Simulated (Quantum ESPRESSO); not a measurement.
# E(M) of CrTe

Wanted: E(M) for CrTe from a parallel start.

Method: PBE; plane waves with GBRV 1.5 PBE potentials, no spin-orbit coupling, in Quantum ESPRESSO 7.5.

## Step 1: The starting structure

Symmetry: P6_3/mmc, No. 194, hexagonal system. Conventional cell: a = 3.990 Å, b = 3.990 Å, c = 6.220 Å, α = 90.00°, β = 90.00°, γ = 120.00°. Cr has 6 Te at 2.78 Å and 2 Cr at 3.11 Å nearest. Nearest to Te lie 6 Cr at 2.78 Å. Farther neighbours and most contacts between anions are not listed.

The lattice constants were typed from memory of published values and not checked against a source.

## Step 2: No moment imposed

pw.in

```
&CONTROL
  calculation = 'scf'
  prefix = 'pwscf'
  outdir = './tmp'
  pseudo_dir = './pseudo'
  disk_io = 'nowf'
/
&SYSTEM
  ibrav = 0
  celldm(1) = 8
  nat = 4
  ntyp = 2
  ecutwfc = 40
  ecutrho = 280
  nbnd = 31
  occupations = 'smearing'
  smearing = 'fd'
  degauss = 0.00367493
  nspin = 2
  starting_magnetization(1) = 0.2143
  starting_magnetization(2) = 0
/
&ELECTRONS
  conv_thr = 8d-09
  electron_maxstep = 150
  mixing_beta = 0.3
/
ATOMIC_SPECIES
Cr     51.9961 cr_pbe_v1.5.uspp.F.UPF
Te    127.6000 te_pbe_v1.uspp.F.UPF
CELL_PARAMETERS alat
   0.9425009046571    0.0000000000000    0.0000000000000
  -0.4712504523286    0.8162296412254    0.0000000000000
   0.0000000000000    0.0000000000000    1.4692620618965
ATOMIC_POSITIONS crystal
Cr      0.0000000000    0.0000000000    0.0000000000
Cr      0.0000000000    0.0000000000    0.5000000000
Te      0.3333333300    0.6666666700    0.2500000000
Te      0.6666666700    0.3333333300    0.7500000000
K_POINTS automatic
10 10 6 0 0 0
```

Run with:

```bash
$ OMP_NUM_THREADS=1 mpirun -n 4 pw.x -nk 4 -in pw.in > pw.out
```

What it wrote:

```text
Program PWSCF v.7.5 starts

     Message from routine setup:
     using ibrav=0 with symmetry is DISCOURAGED, use correct ibrav instead

     K-points division:     npool     =       4
     Subspace diagonalization in iterative solution of the eigenvalue problem:

     G-vector sticks info
     --------------------
     sticks:   dense  smooth     PW     G-vecs:    dense   smooth      PW
     Sum        1099     637    187                45729    19823    3199

     Using Slab Decomposition

     bravais-lattice index     =            0
     lattice parameter (alat)  =       8.0000  a.u.
     unit-cell volume          =     578.7132 (a.u.)^3
     number of atoms/cell      =            4
     number of atomic types    =            2
     number of electrons       =        40.00
     number of Kohn-Sham states=           31
     kinetic-energy cutoff     =      40.0000  Ry
     charge density cutoff     =     280.0000  Ry
     scf convergence threshold =      8.0E-09
     mixing beta               =       0.3000
     number of iterations used =            8  plain     mixing
     Exchange-correlation= SLA  PW   PBE  PBE
                           (   1   4   3   4   0   0   0)

     celldm(1)=   8.000000  celldm(2)=   0.000000  celldm(3)=   0.000000
     celldm(4)=   0.000000  celldm(5)=   0.000000  celldm(6)=   0.000000

     crystal axes: (cart. coord. in units of alat)
               a(1) = (   0.942501   0.000000   0.000000 )
               a(2) = (  -0.471250   0.816230   0.000000 )
               a(3) = (   0.000000   0.000000   1.469262 )

     reciprocal axes: (cart. coord. in units 2 pi/alat)
               b(1) = (  1.061007  0.612573 -0.000000 )
               b(2) = (  0.000000  1.225145  0.000000 )
               b(3) = (  0.000000 -0.000000  0.680614 )

     PseudoPot. # 1 for Cr read from file:
     cr_pbe_v1.5.uspp.F.UPF
     Pseudo is Ultrasoft + core correction, Zval = 14.0
     Generated by new atomic code, or converted to UPF format
     Using radial grid of  857 points,  6 beta functions with:
                l(1) =   0
                l(2) =   0
                l(3) =   1
                l(4) =   1
                l(5) =   2
                l(6) =   2
     Q(r) pseudized with  8 coefficients,  rinner =    0.950   0.950   0.950
                                                       0.950   0.950

     PseudoPot. # 2 for Te read from file:
     te_pbe_v1.uspp.F.UPF
     Pseudo is Ultrasoft + core correction, Zval =  6.0
     Generated by new atomic code, or converted to UPF format
     Using radial grid of  891 points,  5 beta functions with:
                l(1) =   0
                l(2) =   0
                l(3) =   1
                l(4) =   1
                l(5) =   2
     Q(r) pseudized with  6 coefficients,  rinner =    1.800   1.800   1.800
                                                       1.800   1.800

     atomic species   valence    mass     pseudopotential
     Cr               14.00    51.99610     Cr( 1.00)
     Te                6.00   127.60000     Te( 1.00)

     Starting magnetic structure
     atomic species   magnetization
     Cr              0.214
     Te              0.000

     24 Sym. Ops., with inversion, found (12 have fractional translation)

   Cartesian axes

     site n.     atom                  positions (alat units)
         1        Cr     tau(   1) = (   0.0000000   0.0000000   0.0000000  )
         2        Cr     tau(   2) = (   0.0000000   0.0000000   0.7346310  )
         3        Te     tau(   3) = (  -0.0000000   0.5441531   0.3673155  )
         4        Te     tau(   4) = (   0.4712505   0.2720765   1.1019465  )

     number of k points=    56  Fermi-Dirac smearing, width (Ry)=  0.0037
                       cart. coord. in units 2pi/alat
        k(    1) = (   0.0000000   0.0000000   0.0000000), wk =   0.0016667
        k(    2) = (   0.0000000   0.0000000   0.1134356), wk =   0.0033333
        k(    3) = (   0.0000000   0.0000000   0.2268713), wk =   0.0033333
        k(    4) = (   0.0000000   0.0000000  -0.3403069), wk =   0.0016667
        k(    5) = (   0.0000000   0.1225145   0.0000000), wk =   0.0100000
        [... 51 further k-points ...]

     Dense  grid:    45729 G-vectors     FFT dimensions: (  45,  45,  64)

     Smooth grid:    19823 G-vectors     FFT dimensions: (  32,  32,  48)

     Check: negative core charge=   -0.000002
     Generating pointlists ...
     new r_m :   0.2708 (alat units)  2.1665 (a.u.) for type    1
     new r_m :   0.2708 (alat units)  2.1665 (a.u.) for type    2

     Initial potential from superposition of free atoms

     starting charge      37.9995, renormalised to      40.0000

     negative rho (up, down):  1.830E-03 1.180E-03
     Starting wfcs are   28 randomized atomic wfcs +    3 random wfcs

     Self-consistent Calculation

     iteration #  1     ecut=    40.00 Ry     beta= 0.30
     Davidson diagonalization with overlap
     ethr =  1.00E-02,  avg # of iterations =  5.6

     negative rho (up, down):  1.553E-03 1.799E-03

     total energy              =    -403.31431043 Ry
     estimated scf accuracy    <       2.37246872 Ry

     total magnetization       =     4.92 Bohr mag/cell
     absolute magnetization    =     5.05 Bohr mag/cell

     iteration #  2     ecut=    40.00 Ry     beta= 0.30
     Davidson diagonalization with overlap
     ethr =  5.93E-03,  avg # of iterations =  2.8

     negative rho (up, down):  1.010E-03 1.970E-03

     total energy              =    -403.80053932 Ry
     estimated scf accuracy    <       1.15231795 Ry

     total magnetization       =     6.24 Bohr mag/cell
     absolute magnetization    =     6.76 Bohr mag/cell

     iteration #  3     ecut=    40.00 Ry     beta= 0.30
     Davidson diagonalization with overlap
     ethr =  2.88E-03,  avg # of iterations =  1.5

     negative rho (up, down):  2.180E-04 2.925E-03

     total energy              =    -403.96906390 Ry
     estimated scf accuracy    <       0.03146997 Ry

     total magnetization       =     6.46 Bohr mag/cell
     absolute magnetization    =     6.77 Bohr mag/cell

     [... further iterations left out ...]

     iteration # 10     ecut=    40.00 Ry     beta= 0.30
     Davidson diagonalization with overlap
     ethr =  1.36E-08,  avg # of iterations =  2.0

     negative rho (up, down):  0.000E+00 8.968E-03

     total energy              =    -403.98773706 Ry
     estimated scf accuracy    <       0.00000011 Ry

     total magnetization       =     7.22 Bohr mag/cell
     absolute magnetization    =     7.69 Bohr mag/cell

     iteration # 11     ecut=    40.00 Ry     beta= 0.30
     Davidson diagonalization with overlap
     ethr =  2.79E-10,  avg # of iterations =  3.7

     negative rho (up, down):  0.000E+00 8.973E-03

     total energy              =    -403.98773721 Ry
     estimated scf accuracy    <       0.00000004 Ry

     total magnetization       =     7.22 Bohr mag/cell
     absolute magnetization    =     7.69 Bohr mag/cell

     iteration # 12     ecut=    40.00 Ry     beta= 0.30
     Davidson diagonalization with overlap
     ethr =  1.03E-10,  avg # of iterations =  2.4

     negative rho (up, down):  0.000E+00 8.972E-03

     total energy              =    -403.98773726 Ry
     estimated scf accuracy    <       0.00000002 Ry

     total magnetization       =     7.22 Bohr mag/cell
     absolute magnetization    =     7.69 Bohr mag/cell

     iteration # 13     ecut=    40.00 Ry     beta= 0.30
     Davidson diagonalization with overlap
     ethr =  3.90E-11,  avg # of iterations =  2.2

     negative rho (up, down):  0.000E+00 8.972E-03

     Magnetic moment per site  (integrated on atomic sphere of radius R)
     atom   1 (R=0.271)  charge= 12.6185  magn=  3.3879
     atom   2 (R=0.271)  charge= 12.6185  magn=  3.3879
     atom   3 (R=0.271)  charge=  3.4314  magn= -0.0874
     atom   4 (R=0.271)  charge=  3.4314  magn= -0.0874

     End of self-consistent calculation

     Number of k-points >= 100: set verbosity='high' to print the bands.

     the Fermi energy is    11.1324 ev

!    total energy              =    -403.98773728 Ry
     estimated scf accuracy    <          3.7E-10 Ry
     smearing contrib. (-TS)   =      -0.00171736 Ry
     internal energy E=F+TS    =    -403.98601992 Ry

     The total energy is F=E-TS. E is the sum of the following terms:
     one-electron contribution =    -221.43444380 Ry
     hartree contribution      =     126.22527223 Ry
     xc contribution           =     -74.39849529 Ry
     ewald contribution        =    -234.37835306 Ry

     total magnetization       =     7.22 Bohr mag/cell
     absolute magnetization    =     7.69 Bohr mag/cell

     convergence has been achieved in  13 iterations

=------------------------------------------------------------------------------=
   JOB DONE.
=------------------------------------------------------------------------------=
```

Elapsed: 36 s, on 4 MPI ranks of AMD EPYC 7B13 (Zen 3), shared host; peak memory 0.59 GiB.

Spin moment in the atom's sphere by atom:

| atom | spin moment in the atom's sphere (μB) |
| --- | --- |
| Cr1 | 3.39 |
| Cr2 | 3.39 |
| Te3 | -0.09 |
| Te4 | -0.09 |

Numbers from this step:

```
smearing term TS       : 0.02337 eV
magnetization          : 7.221 μB
absolute magnetization : 7.69 μB
final state            : ferromagnetic
```

## Step 3: Moment fixed at 0 μB

The two spin channels are filled to separate Fermi energies, so that the total moment meets the target. Half of the up one less the down one is the slope dE/dM.

pw.in: that of step 2 with these lines changed.

```diff
@@ -14,3 +14,3 @@
   ecutrho = 280
-  nbnd = 31
+  nbnd = 34
   occupations = 'smearing'
@@ -19,4 +19,5 @@
   nspin = 2
-  starting_magnetization(1) = 0.2143
+  starting_magnetization(1) = 0.0107
   starting_magnetization(2) = 0
+  tot_magnetization = 0
 /
```

What it wrote:

```text
     [... lines left out ...]
Program PWSCF v.7.5 starts
     [... lines left out ...]
     number of atoms/cell      =            4
     [... lines left out ...]
     number of electrons       =        40.00 (up:  20.00, down:  20.00)
     number of Kohn-Sham states=           34
     kinetic-energy cutoff     =      40.0000  Ry
     charge density cutoff     =     280.0000  Ry
     scf convergence threshold =      8.0E-09
     [... lines left out ...]
     24 Sym. Ops., with inversion, found (12 have fractional translation)
     [... lines left out ...]
     number of k points=    56  Fermi-Dirac smearing, width (Ry)=  0.0037
     [... lines left out ...]
     iteration # 13     ecut=    40.00 Ry     beta= 0.30
     [... lines left out ...]
     Magnetic moment per site  (integrated on atomic sphere of radius R)
     atom   1 (R=0.271)  charge= 12.6081  magn=  0.0001
     atom   2 (R=0.271)  charge= 12.6081  magn=  0.0001
     atom   3 (R=0.271)  charge=  3.3646  magn= -0.0000
     atom   4 (R=0.271)  charge=  3.3646  magn= -0.0000
     [... lines left out ...]
     the spin up/dw Fermi energies are    10.7481   10.7477 ev
!    total energy              =    -403.83118177 Ry
     estimated scf accuracy    <          7.4E-09 Ry
     smearing contrib. (-TS)   =      -0.00827130 Ry
     [... lines left out ...]
     total magnetization       =    -0.00 Bohr mag/cell
     absolute magnetization    =     0.01 Bohr mag/cell
     convergence has been achieved in  13 iterations
```

Elapsed: 35 s, on 4 MPI ranks; peak memory 0.6 GiB.

Read from the output:

```yaml
magnetization: 0 μB
absolute_magnetization: 0.006 μB
half_the_difference_of_the_two_fermi_energies: 0.2 meV
largest_moment: 0 μB
```

## Step 4: Moment fixed at 0.886 μB

pw.in: that of step 3 with these lines changed.

```diff
@@ -19,5 +19,5 @@
   nspin = 2
-  starting_magnetization(1) = 0.0107
+  starting_magnetization(1) = 0.0316
   starting_magnetization(2) = 0
-  tot_magnetization = 0
+  tot_magnetization = 0.886
 /
```

What it wrote:

```text
     [... lines left out ...]
Program PWSCF v.7.5 starts
     [... lines left out ...]
     number of atoms/cell      =            4
     [... lines left out ...]
     number of electrons       =        40.00 (up:  20.44, down:  19.56)
     number of Kohn-Sham states=           34
     kinetic-energy cutoff     =      40.0000  Ry
     charge density cutoff     =     280.0000  Ry
     scf convergence threshold =      8.0E-09
     [... lines left out ...]
     24 Sym. Ops., with inversion, found (12 have fractional translation)
     [... lines left out ...]
     number of k points=    56  Fermi-Dirac smearing, width (Ry)=  0.0037
     [... lines left out ...]
     iteration # 20     ecut=    40.00 Ry     beta= 0.30
     [... lines left out ...]
     Magnetic moment per site  (integrated on atomic sphere of radius R)
     atom   1 (R=0.271)  charge= 12.6082  magn=  0.4642
     atom   2 (R=0.271)  charge= 12.6082  magn=  0.4642
     atom   3 (R=0.271)  charge=  3.3697  magn= -0.0232
     atom   4 (R=0.271)  charge=  3.3697  magn= -0.0232
     [... lines left out ...]
     the spin up/dw Fermi energies are    10.5683   11.0060 ev
!    total energy              =    -403.83998936 Ry
     estimated scf accuracy    <          5.8E-09 Ry
     smearing contrib. (-TS)   =      -0.00562743 Ry
     [... lines left out ...]
     total magnetization       =     0.89 Bohr mag/cell
     absolute magnetization    =     1.60 Bohr mag/cell
     convergence has been achieved in  20 iterations
```

Wall time 55 s (4 MPI ranks); peak memory 0.6 GiB; 3.7 min of CPU time.

Spin moment in the atom's sphere by atom:

| atom | spin moment in the atom's sphere (μB) |
| --- | --- |
| Cr1 | 0.464 |
| Cr2 | 0.464 |
| Te3 | -0.023 |
| Te4 | -0.023 |

Numbers from this step:

```
magnetization                                 : 0.886 μB
absolute magnetization                        : 1.598 μB
half the difference of the two Fermi energies : -218.8 meV
```

## Step 5: Moment fixed at 1.772 μB

pw.in: that of step 4 with these lines changed.

```diff
@@ -19,5 +19,5 @@
   nspin = 2
-  starting_magnetization(1) = 0.0316
+  starting_magnetization(1) = 0.0633
   starting_magnetization(2) = 0
-  tot_magnetization = 0.886
+  tot_magnetization = 1.772
 /
```

What it wrote:

```text
     [... lines left out ...]
Program PWSCF v.7.5 starts
     [... lines left out ...]
     number of atoms/cell      =            4
     [... lines left out ...]
     number of electrons       =        40.00 (up:  20.89, down:  19.11)
     number of Kohn-Sham states=           34
     kinetic-energy cutoff     =      40.0000  Ry
     charge density cutoff     =     280.0000  Ry
     scf convergence threshold =      8.0E-09
     [... lines left out ...]
     24 Sym. Ops., with inversion, found (12 have fractional translation)
     [... lines left out ...]
     number of k points=    56  Fermi-Dirac smearing, width (Ry)=  0.0037
     [... lines left out ...]
     iteration # 20     ecut=    40.00 Ry     beta= 0.30
     [... lines left out ...]
     Magnetic moment per site  (integrated on atomic sphere of radius R)
     atom   1 (R=0.271)  charge= 12.6086  magn=  0.9079
     atom   2 (R=0.271)  charge= 12.6086  magn=  0.9079
     atom   3 (R=0.271)  charge=  3.3742  magn= -0.0431
     atom   4 (R=0.271)  charge=  3.3742  magn= -0.0431
     [... lines left out ...]
     the spin up/dw Fermi energies are    10.5286   11.1339 ev
!    total energy              =    -403.85740261 Ry
     estimated scf accuracy    <          2.1E-09 Ry
     smearing contrib. (-TS)   =      -0.00414699 Ry
     [... lines left out ...]
     total magnetization       =     1.77 Bohr mag/cell
     absolute magnetization    =     2.28 Bohr mag/cell
     convergence has been achieved in  20 iterations
```

It took 56 s on 4 MPI ranks; peak memory 0.6 GiB.

This step gave:

| Item | Value |
| --- | --- |
| magnetization | 1.772 μB |
| absolute magnetization | 2.282 μB |
| half the difference of the two Fermi energies | -302.6 meV |
| largest moment | 0.9079 μB |

## Step 6: E(M)

The runs not shown differ in the target, the start and the number of states alone. The point at 7.22 μB is the free run, entered with slope zero.

The energy over the lowest by total spin moment:

| total spin moment (μB a cell) | energy over the lowest (meV a cell) |
| --- | --- |
| 0.00 | 2130 |
| 0.89 | 2010 |
| 1.77 | 1773 |
| 2.66 | 1482 |
| 3.54 | 1141 |
| 4.43 | 771 |
| 5.32 | 419 |
| 6.20 | 141 |
| 7.09 | 2.57 |
| 7.22 | 0 |
| 7.98 | 106 |
| 8.86 | 1090 |
| 9.75 | 2468 |

The dE/dM by total spin moment:

| total spin moment (μB a cell) | dE/dM (meV/μB) |
| --- | --- |
| 0.00 | 0.187 |
| 0.89 | -219 |
| 1.77 | -303 |
| 2.66 | -358 |
| 3.54 | -406 |
| 4.43 | -418 |
| 5.32 | -367 |
| 6.20 | -252 |
| 7.09 | -39.6 |
| 7.22 | 0 |
| 7.98 | 413 |
| 8.86 | 1405 |
| 9.75 | 1680 |

The largest site moment by total spin moment:

| total spin moment (μB a cell) | largest site moment (μB) |
| --- | --- |
| 0.00 | 1.0e-4 |
| 0.89 | 0.464 |
| 1.77 | 0.908 |
| 2.66 | 1.36 |
| 3.54 | 1.82 |
| 4.43 | 2.25 |
| 5.32 | 2.64 |
| 6.20 | 3.01 |
| 7.09 | 3.34 |
| 7.22 | 3.39 |
| 7.98 | 3.63 |
| 8.86 | 3.78 |
| 9.75 | 3.92 |

## Step 7: Summary of results

```json
{"moment of the free run": "7.22 μB a cell", "energy at zero total moment": "2130 meV a cell over the lowest", "ΔE/ΔM² from the lowest point to 7.98 and to 6.20 μB": "186 and 136 meV/μB²"}
```

**Reading.** At zero total moment the site moments vanish, so the 2130 meV a cell is the energy of forming them. The points show one minimum alone. All runs start parallel; opposed orders may lie lower.

[Logs and program files are shortened in this print: banners, set-up blocks, solver, clock and traceback lines can be left out without a mark of their own.]

[Logs are printed without paths, hosts, clocks, repeated set-up lines and the standing remarks that a program may print on its own settings, such as how far it seeks lower states.]

[Hosts, paths, dates, database ids (printed as entryN), source tags and the programs' standing remarks are cut or masked in the printed files.]

[Where a cell is said to come from a database of computed structures, the database is the Materials Project.]
